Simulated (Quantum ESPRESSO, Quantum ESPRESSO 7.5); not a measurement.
# Al2O3(0001), one Al layer on each face: a series in the number of units

Aim: how the results for Al2O3(0001), one Al layer on each face change with the number of units.

Method: plane-wave DFT, PBE, GBRV ultrasoft pseudopotentials, in Quantum ESPRESSO 7.5.

**1. Starting point**

It takes space group R-3c (No. 167, trigonal). Conventional cell: a = 4.810 Å, b = 4.810 Å, c = 13.120 Å, α = 90.00°, β = 90.00°, γ = 120.00°. Nearest to Al lie 6 O at 1.88 to 1.99 Å. Nearest to O lie 4 Al at 1.88 to 1.99 Å. Farther neighbours and most contacts between anions are not listed.

Set-up: Free-standing symmetric slabs with 16 Å of vacuum in the starting cell; all atoms relax without a field to tight forces. A sawtooth field of 0.1 V/Å with dipole correction is then applied with the ions held (f1) and with the ions free (r1). Fixed occupations. The slabs take the lattice constants of the bulk relaxed by the same program.

**2. Variable-cell relaxation of the reference**

The bulk crystal is relaxed in cell and atoms; the members are built on its lattice constants.

Contents of ref.vc.in:

```
&control
  prefix = 'ref.vc'
  outdir = './out'
  pseudo_dir = './pseudo'
  nstep = 40
  forc_conv_thr = 0.0003
  calculation = 'vc-relax'
/
&system
  ibrav = 0
  nat = 30
  ntyp = 2
  ecutwfc = 50
  ecutrho = 250
  occupations = 'smearing'
  smearing = 'fd'
  degauss = 0.002
/
&electrons
  conv_thr = 1e-09
  mixing_beta = 0.4
  electron_maxstep = 120
/
&ions
/
&cell
  press_conv_thr = 0.3
/
ATOMIC_SPECIES
  Al  26.9815  al_pbe_v1.uspp.F.UPF
  O   15.9990  o_pbe_v1.2.uspp.F.UPF
CELL_PARAMETERS angstrom
  4.81000000000000 0.00000000000000 0.00000000000000
  -2.40500000000000 4.16558219220315 0.00000000000000
  0.00000000000000 0.00000000000000 13.12000000000000
ATOMIC_POSITIONS crystal
  Al  0.000000000000 0.000000000000 0.352000000000
  Al  0.000000000000 0.000000000000 0.148000000000
  Al  0.666666666667 0.333333333333 0.685333333333
  Al  0.666666666667 0.333333333333 0.481333333333
  Al  0.333333333333 0.666666666667 0.018666666667
  Al  0.333333333333 0.666666666667 0.814666666667
  Al  0.000000000000 0.000000000000 0.648000000000
  Al  0.000000000000 0.000000000000 0.852000000000
  Al  0.666666666667 0.333333333333 0.981333333333
  Al  0.666666666667 0.333333333333 0.185333333333
  Al  0.333333333333 0.666666666667 0.314666666667
  Al  0.333333333333 0.666666666667 0.518666666667
  O   0.306000000000 0.000000000000 0.250000000000
  O   0.000000000000 0.306000000000 0.250000000000
  O   0.694000000000 0.694000000000 0.250000000000
  O   0.972666666667 0.333333333333 0.583333333333
  O   0.666666666667 0.639333333333 0.583333333333
  O   0.360666666667 0.027333333333 0.583333333333
  O   0.639333333333 0.666666666667 0.916666666667
  O   0.333333333333 0.972666666667 0.916666666667
  O   0.027333333333 0.360666666667 0.916666666667
  O   0.694000000000 0.000000000000 0.750000000000
  O   0.000000000000 0.694000000000 0.750000000000
  O   0.306000000000 0.306000000000 0.750000000000
  O   0.360666666667 0.333333333333 0.083333333333
  O   0.666666666667 0.027333333333 0.083333333333
  O   0.972666666667 0.639333333333 0.083333333333
  O   0.027333333333 0.666666666667 0.416666666667
  O   0.333333333333 0.360666666667 0.416666666667
  O   0.639333333333 0.972666666667 0.416666666667
K_POINTS automatic
  6 6 2 0 0 0
```

On the command line:

```bash
$ OMP_NUM_THREADS=1 mpirun -n 8 pw.x -nk 4 -in ref.vc.in > ref.vc.out
```

What it wrote:

```text
Program PWSCF v.7.5 starts
[citation notice left out]

     Parallel version (MPI & OpenMP), running on       8 processor cores
     Number of MPI processes:                 8
     Threads/MPI process:                     1

     MPI processes distributed on     1 nodes
[...]
Current dimensions of program PWSCF are:
     Max number of different atomic species (ntypx) = 10
     Max number of k-points (npk) =  40000
     Max angular momentum in pseudopotentials (lmaxx) =  4
     Found identity + ( -0.3333  0.3333  0.3333) symmetry
     This is a supercell, fractional translations are disabled
     Message from routine setup:
     using ibrav=0 with symmetry is DISCOURAGED, use correct ibrav instead

     K-points division:     npool     =       4
     R & G space division:  proc/nbgrp/npool/nimage =       2
     Subspace diagonalization in iterative solution of the eigenvalue problem:
     a serial algorithm will be used

     Parallelization info
     --------------------
     sticks:   dense  smooth     PW     G-vecs:    dense   smooth      PW
     Min         708     573    156                59206    42435    6414
     Max         709     574    157                59215    42438    6425
     Sum        1417    1147    313               118421    84873   12839

     Using Slab Decomposition

     bravais-lattice index     =            0
     lattice parameter (alat)  =       9.0896  a.u.
     unit-cell volume          =    1773.9902 (a.u.)^3
     number of atoms/cell      =           30
     number of atomic types    =            2
     number of electrons       =       144.00
     number of Kohn-Sham states=           86
     kinetic-energy cutoff     =      50.0000  Ry
     charge density cutoff     =     250.0000  Ry
     scf convergence threshold =      1.0E-09
     mixing beta               =       0.4000
     number of iterations used =            8  plain     mixing
     energy convergence thresh.=      1.0E-04
     force convergence thresh. =      3.0E-04
     press convergence thresh. =      3.0E-01
     Exchange-correlation= SLA  PW   PBE  PBE
                           (   1   4   3   4   0   0   0)
     nstep                     =           40

     celldm(1)=   9.089583  celldm(2)=   0.000000  celldm(3)=   0.000000
     celldm(4)=   0.000000  celldm(5)=   0.000000  celldm(6)=   0.000000

     crystal axes: (cart. coord. in units of alat)
               a(1) = (   1.000000   0.000000   0.000000 )
               a(2) = (  -0.500000   0.866025   0.000000 )
               a(3) = (   0.000000   0.000000   2.727651 )

     reciprocal axes: (cart. coord. in units 2 pi/alat)
               b(1) = (  1.000000  0.577350 -0.000000 )
               b(2) = (  0.000000  1.154701  0.000000 )
               b(3) = (  0.000000 -0.000000  0.366616 )

     PseudoPot. # 1 for Al read from file:
     ./pseudo/al_pbe_v1.uspp.F.UPF
     Pseudo is Ultrasoft + core correction, Zval =  3.0
     Generated by new atomic code, or converted to UPF format
     Using radial grid of  893 points,  3 beta functions with:
                l(1) =   0
                l(2) =   1
                l(3) =   2
     Q(r) pseudized with  8 coefficients,  rinner =    0.900   0.900   0.900
                                                       0.900   0.900

     PseudoPot. # 2 for O  read from file:
     ./pseudo/o_pbe_v1.2.uspp.F.UPF
     Pseudo is Ultrasoft + core correction, Zval =  6.0
     Generated by new atomic code, or converted to UPF format
     Using radial grid of  737 points,  5 beta functions with:
                l(1) =   0
                l(2) =   0
                l(3) =   1
                l(4) =   1
                l(5) =   2
     Q(r) pseudized with  8 coefficients,  rinner =    0.900   0.900   0.900
                                                       0.900   0.900

     atomic species   valence    mass     pseudopotential
     Al                3.00    26.98150     Al( 1.00)
     O                 6.00    15.99900     O ( 1.00)

      6 Sym. Ops., with inversion, found

   Cartesian axes

     site n.     atom                  positions (alat units)
         1        Al     tau(   1) = (   0.0000000   0.0000000   0.9601331  )
         2        Al     tau(   2) = (   0.0000000   0.0000000   0.4036923  )
         3        Al     tau(   3) = (   0.5000000   0.2886751   1.8693500  )
         4        Al     tau(   4) = (   0.5000000   0.2886751   1.3129092  )
         5        Al     tau(   5) = (  -0.0000000   0.5773503   0.0509161  )
         6        Al     tau(   6) = (  -0.0000000   0.5773503   2.2221261  )
         7        Al     tau(   7) = (   0.0000000   0.0000000   1.7675177  )
         8        Al     tau(   8) = (   0.0000000   0.0000000   2.3239584  )
         9        Al     tau(   9) = (   0.5000000   0.2886751   2.6767346  )
        10        Al     tau(  10) = (   0.5000000   0.2886751   0.5055246  )
        11        Al     tau(  11) = (  -0.0000000   0.5773503   0.8583008  )
        12        Al     tau(  12) = (  -0.0000000   0.5773503   1.4147415  )
        13        O      tau(  13) = (   0.3060000   0.0000000   0.6819127  )
        14        O      tau(  14) = (  -0.1530000   0.2650038   0.6819127  )
        15        O      tau(  15) = (   0.3470000   0.6010216   0.6819127  )
        16        O      tau(  16) = (   0.8060000   0.2886751   1.5911296  )
        17        O      tau(  17) = (   0.3470000   0.5536789   1.5911296  )
        18        O      tau(  18) = (   0.3470000   0.0236714   1.5911296  )
        19        O      tau(  19) = (   0.3060000   0.5773503   2.5003465  )
        20        O      tau(  20) = (  -0.1530000   0.8423540   2.5003465  )
        21        O      tau(  21) = (  -0.1530000   0.3123465   2.5003465  )
        22        O      tau(  22) = (   0.6940000   0.0000000   2.0457380  )
        23        O      tau(  23) = (  -0.3470000   0.6010216   2.0457380  )
        24        O      tau(  24) = (   0.1530000   0.2650038   2.0457380  )
        25        O      tau(  25) = (   0.1940000   0.2886751   0.2273042  )
        26        O      tau(  26) = (   0.6530000   0.0236714   0.2273042  )
        27        O      tau(  27) = (   0.6530000   0.5536789   0.2273042  )
        28        O      tau(  28) = (  -0.3060000   0.5773503   1.1365211  )
        29        O      tau(  29) = (   0.1530000   0.3123465   1.1365211  )
        30        O      tau(  30) = (   0.1530000   0.8423540   1.1365211  )

     number of k points=    16  Fermi-Dirac smearing, width (Ry)=  0.0020
                       cart. coord. in units 2pi/alat
[...]
6.0113   6.0830   6.0830   6.8264   6.8264   6.8264   6.8264   6.8325
     6.8325   7.1085   7.1085   7.1085   7.1085   7.2470   7.2470   7.2791
    13.0875  14.6262  14.6262  16.0932  16.0932  16.1499  17.4943  17.5191
    17.5191  18.5093  18.5093  18.5328  18.5328  18.6355

          k =-0.0000-0.0000-0.1830 ( 10568 PWs)   bands (ev):

   -11.5867 -11.5867 -10.7471 -10.7471  -9.6776  -9.6775  -9.1908  -9.1908
    -9.1908  -9.1908  -9.0605  -9.0605  -9.0605  -9.0605  -8.9009  -8.9009
    -8.9009  -8.9009   0.9074   0.9075   1.5256   1.5257   1.8137   1.8137
     2.0017   2.0017   2.0018   2.0018   2.7093   2.7093   2.9950   2.9950
     2.9950   2.9950   3.2814   3.2814   3.3484   3.3484   3.3484   3.3484
     4.2634   4.2634   4.5088   4.5088   5.1003   5.1003   5.3719   5.3719
     5.3719   5.3719   5.3859   5.3859   5.3859   5.3859   6.2172   6.2172
     6.2173   6.2173   6.7203   6.7203   6.8429   6.8429   6.8429   6.8429
     6.9367   6.9367   6.9367   6.9367   7.2282   7.2282   7.2282   7.2282
    13.5892  13.5892  15.5837  15.5837  16.1746  16.1746  17.4318  17.4318
    18.0150  18.0150  18.6323  18.6324  18.6459  18.6459

          k =-0.0000 0.1923-0.0000 ( 10606 PWs)   bands (ev):

   -11.5784 -11.1405 -11.1384 -10.1067 -10.0925  -9.5156  -9.4206  -9.3449
    -9.2668  -9.2593  -9.2210  -9.1590  -9.0707  -9.0312  -8.9189  -8.9086
    -8.8549  -8.8500   0.6575   1.2442   1.4662   1.6015   1.6556   1.7488
     1.7568   1.7814   1.9952   2.4798   2.4944   2.6785   2.7308   2.8454
     2.9303   2.9850   3.4556   3.5169   3.6526   3.7936   3.9862   4.2687
     4.3126   4.6102   4.6725   4.7228   4.7573   4.9050   5.0036   5.2324
     5.3822   5.5246   5.6479   5.6681   5.6997   5.7126   5.9558   5.9628
     6.0958   6.1146   6.2867   6.4659   6.4867   6.6069   6.6309   6.6592
     6.8059   6.8856   6.9674   6.9728   7.0142   7.0326   7.2406   7.2471
    13.6698  15.0292  15.0301  16.5350  16.5367  16.6373  17.0923  17.6307
    17.6994  17.7212  18.0833  18.1747  18.3186  18.3608

          k =-0.0000 0.1923-0.1830 ( 10578 PWs)   bands (ev):

   -11.4654 -11.4646 -10.6538 -10.6485  -9.6805  -9.6395  -9.3659  -9.3634
    -9.3371  -9.2735  -9.1975  -9.1549  -9.0589  -9.0234  -8.9553  -8.9053
    -8.8455  -8.8454   0.9683   0.9887   1.2907   1.3760   1.6262   1.6571
     1.8372   1.8962   2.4311   2.5092   2.5377   2.5539   2.6504   2.7211
     3.1482   3.1614   3.3946   3.4829   3.6330   3.8369   3.8417   3.8445
     4.5880   4.6947   4.7148   4.7462   4.8809   4.9297   4.9742   5.0393
     5.0870   5.4971   5.6162   5.7562   5.7674   5.9527   5.9807   5.9979
     6.0481   6.0551   6.3180   6.5256   6.5455   6.6336   6.6835   6.7153
     6.7669   6.8031   6.8421   6.8537   7.0740   7.1462   7.1665   7.2141
    14.0903  14.0921  15.9733  15.9752  16.6493  16.6554  17.2180  17.3325
    17.7943  17.8882  18.0316  18.0908  18.4334  18.4636

          k =-0.0000 0.3845-0.0000 ( 10596 PWs)   bands (ev):

   -11.2236 -10.8412 -10.8156 -10.1819  -9.8931  -9.8484  -9.6470  -9.6324
    -9.4983  -9.3647  -9.3165  -9.1800  -9.1649  -9.0928  -9.0312  -8.9753
    -8.8487  -8.8225   0.8429   1.1855   1.3339   1.3641   1.5157   1.5515
     1.6799   2.0577   2.2668   2.3215   2.7921   2.8664   3.0140   3.0521
     3.0868   3.3019   3.4277   3.7320   3.9279   4.0618   4.3289   4.5550
     4.6763   4.6879   4.7906   4.9378   5.0851   5.0926   5.0929   5.2234
     5.3143   5.4582   5.6240   5.6331   5.6681   5.7433   5.7636   5.7911
     5.9626   6.0034   6.0365   6.1263   6.3037   6.3864   6.4382   6.5816
     6.6511   6.7621   6.7881   6.8257   6.8775   6.8921   7.1160   7.1435
    14.9150  15.8799  15.8893  16.4884  16.6637  17.2187  17.2523  17.3066
    17.4350  17.4873  17.5402  17.6890  17.6905  17.8472

          k =-0.0000 0.3845-0.1830 ( 10592 PWs)   bands (ev):

   -11.1244 -11.1162 -10.4560 -10.3723 -10.0381  -9.7799  -9.6659  -9.4921
    -9.4495  -9.3563  -9.3063  -9.2656  -9.1963  -9.1453  -8.9930  -8.9021
    -8.8624  -8.8566   0.9707   1.1079   1.2426   1.3109   1.3361   1.6638
     1.9823   2.1621   2.2079   2.4468   2.4708   2.5117   2.9014   3.1750
     3.3355   3.3536   3.6865   3.7751   3.8794   4.0050   4.3657   4.5256
     4.5386   4.7566   4.8598   4.8886   4.9255   5.0799   5.0890   5.1664
     5.2398   5.4752   5.5021   5.5582   5.6872   5.7415   5.8352   5.9197
     6.0062   6.0430   6.1966   6.2986   6.2997   6.3787   6.4546   6.5285
     6.6242   6.6658   6.6855   6.7399   7.0144   7.0158   7.0180   7.0922
    15.1757  15.1917  16.7157  16.7267  16.7428  16.8890  16.9298  17.1075
    17.2648  17.4635  17.5522  17.6127  17.6299  17.8800

[...]
the Fermi energy is    11.1947 ev

!    total energy              =    -665.81546718 Ry
     estimated scf accuracy    <          4.1E-12 Ry
     smearing contrib. (-TS)   =       0.00000000 Ry
     internal energy E=F+TS    =    -665.81546718 Ry

     The total energy is F=E-TS. E is the sum of the following terms:
     one-electron contribution =    -121.20392220 Ry
     hartree contribution      =     165.15797177 Ry
     xc contribution           =    -187.05995836 Ry
     ewald contribution        =    -522.70955840 Ry

     convergence has been achieved in   5 iterations

     Forces acting on atoms (cartesian axes, Ry/au):

     atom    1 type  1   force =     0.00000000   -0.00000000    0.00005176
     atom    2 type  1   force =    -0.00000000   -0.00000000   -0.00005525
     atom    3 type  1   force =     0.00000000   -0.00000000    0.00005435
     atom    4 type  1   force =    -0.00000000   -0.00000000   -0.00005261
     atom    5 type  1   force =     0.00000000    0.00000000    0.00005441
     atom    6 type  1   force =    -0.00000000   -0.00000000   -0.00005266
     atom    7 type  1   force =    -0.00000000    0.00000000   -0.00005176
     atom    8 type  1   force =     0.00000000    0.00000000    0.00005525
     atom    9 type  1   force =    -0.00000000   -0.00000000   -0.00005441
     atom   10 type  1   force =     0.00000000    0.00000000    0.00005266
     atom   11 type  1   force =    -0.00000000    0.00000000   -0.00005435
     atom   12 type  1   force =     0.00000000    0.00000000    0.00005261
     atom   13 type  2   force =    -0.00008944   -0.00000041   -0.00000149
     atom   14 type  2   force =     0.00004507   -0.00007725   -0.00000149
     atom   15 type  2   force =     0.00004437    0.00007766   -0.00000149
     atom   16 type  2   force =    -0.00008921    0.00000020    0.00000074
     atom   17 type  2   force =     0.00004443   -0.00007736    0.00000074
     atom   18 type  2   force =     0.00004478    0.00007716    0.00000074
     atom   19 type  2   force =    -0.00008967    0.00000020    0.00000074
     atom   20 type  2   force =     0.00004466   -0.00007776    0.00000074
     atom   21 type  2   force =     0.00004501    0.00007756    0.00000074
     atom   22 type  2   force =     0.00008944    0.00000041    0.00000149
     atom   23 type  2   force =    -0.00004507    0.00007725    0.00000149
     atom   24 type  2   force =    -0.00004437   -0.00007766    0.00000149
     atom   25 type  2   force =     0.00008967   -0.00000020   -0.00000074
     atom   26 type  2   force =    -0.00004466    0.00007776   -0.00000074
     atom   27 type  2   force =    -0.00004501   -0.00007756   -0.00000074
     atom   28 type  2   force =     0.00008921   -0.00000020   -0.00000074
     atom   29 type  2   force =    -0.00004443    0.00007736   -0.00000074
     atom   30 type  2   force =    -0.00004478   -0.00007716   -0.00000074

     Total force =     0.000422     Total SCF correction =     0.000000

     Computing stress (Cartesian axis) and pressure

          total   stress  (Ry/bohr**3)                   (kbar)     P=        0.09
   0.00000146   0.00000000  -0.00000000            0.21        0.00       -0.00
  -0.00000000   0.00000146  -0.00000000           -0.00        0.21       -0.00
  -0.00000000  -0.00000000  -0.00000107           -0.00       -0.00       -0.16

     Energy err
```

The job ended after 12 min (8 MPI ranks of Arm Neoverse N1, shared host; peak memory 1.4 GiB; 1.6 h of CPU time).

Relaxation path:

| step | energy less that of the first step (eV) | largest force (eV/Å) | volume (Å³) |
| --- | --- | --- | --- |
| 1 | 0.0000 | 0.0468 | 262.88 |
| 2 | -0.0029 | 0.0288 | 263.96 |
| 3 | -0.0031 | 0.0175 | 263.83 |
| 4 | -0.0033 | 0.0041 | 263.77 |
| 5 | -0.0033 | 0.0023 | 263.78 |
| 6 | -0.0049 | 0.0023 | 263.78 |

| conventional cell, symmetrised | before | after | change |
| --- | --- | --- | --- |
| a (Å) | 4.810 | 4.815 | +0.1 % |
| b (Å) | 4.810 | 4.815 | +0.1 % |
| c (Å) | 13.120 | 13.139 | +0.1 % |
| volume (Å³/atom) | 8.76 | 8.79 | +0.3 % |

The relaxed structure:

```cif
data_structure
_symmetry_space_group_name_H-M 'P 1'
_symmetry_Int_Tables_number 1
_cell_length_a 4.8148
_cell_length_b 4.8148
_cell_length_c 13.1389
_cell_angle_alpha 90.000
_cell_angle_beta 90.000
_cell_angle_gamma 120.000
_cell_volume 263.78
loop_
_atom_site_label
_atom_site_type_symbol
_atom_site_fract_x
_atom_site_fract_y
_atom_site_fract_z
_atom_site_occupancy
Al1 Al 0.00000 0.00000 0.35219 1
Al2 Al 0.00000 0.00000 0.14780 1
Al3 Al 0.66667 0.33333 0.68553 1
Al4 Al 0.66667 0.33333 0.48114 1
Al5 Al 0.33333 0.66667 0.01886 1
Al6 Al 0.33333 0.66667 0.81447 1
Al7 Al 0.00000 0.00000 0.64781 1
Al8 Al 0.00000 0.00000 0.85220 1
Al9 Al 0.66667 0.33333 0.98114 1
Al10 Al 0.66667 0.33333 0.18553 1
Al11 Al 0.33333 0.66667 0.31447 1
Al12 Al 0.33333 0.66667 0.51886 1
O13 O 0.30620 0.00000 0.25000 1
O14 O 0.00000 0.30620 0.25000 1
O15 O 0.69380 0.69380 0.25000 1
O16 O 0.97287 0.33333 0.58333 1
O17 O 0.66667 0.63954 0.58333 1
O18 O 0.36046 0.02713 0.58333 1
O19 O 0.63954 0.66667 0.91667 1
O20 O 0.33333 0.97287 0.91667 1
O21 O 0.02713 0.36046 0.91667 1
O22 O 0.69380 0.00000 0.75000 1
O23 O 0.00000 0.69380 0.75000 1
O24 O 0.30620 0.30620 0.75000 1
O25 O 0.36046 0.33333 0.08333 1
O26 O 0.66667 0.02713 0.08333 1
O27 O 0.97287 0.63954 0.08333 1
O28 O 0.02713 0.66667 0.41667 1
O29 O 0.33333 0.36046 0.41667 1
O30 O 0.63954 0.97287 0.41667 1
```

 The last row is no step: it is a fresh SCF in the final cell with a new plane-wave basis, -2 meV from the row before.

This step gave:

- free energy: -9058.8825 eV
- Fermi energy: 11.19 eV

(Continued in part 2 of 13.)

[Logs are printed without paths, hosts, clocks, repeated set-up lines and the standing remarks that a program may print on its own settings, such as how far it seeks lower states.]

[Hosts, paths, dates, database ids (printed as entryN), source tags and the programs' standing remarks are cut or masked in the printed files.]

[Maps of the electrostatic potential energy from the unnamed code leave out the sawtooth potential of an applied field or a dipole correction, so their vacuum need not be flat; planar profiles and work functions include it.]
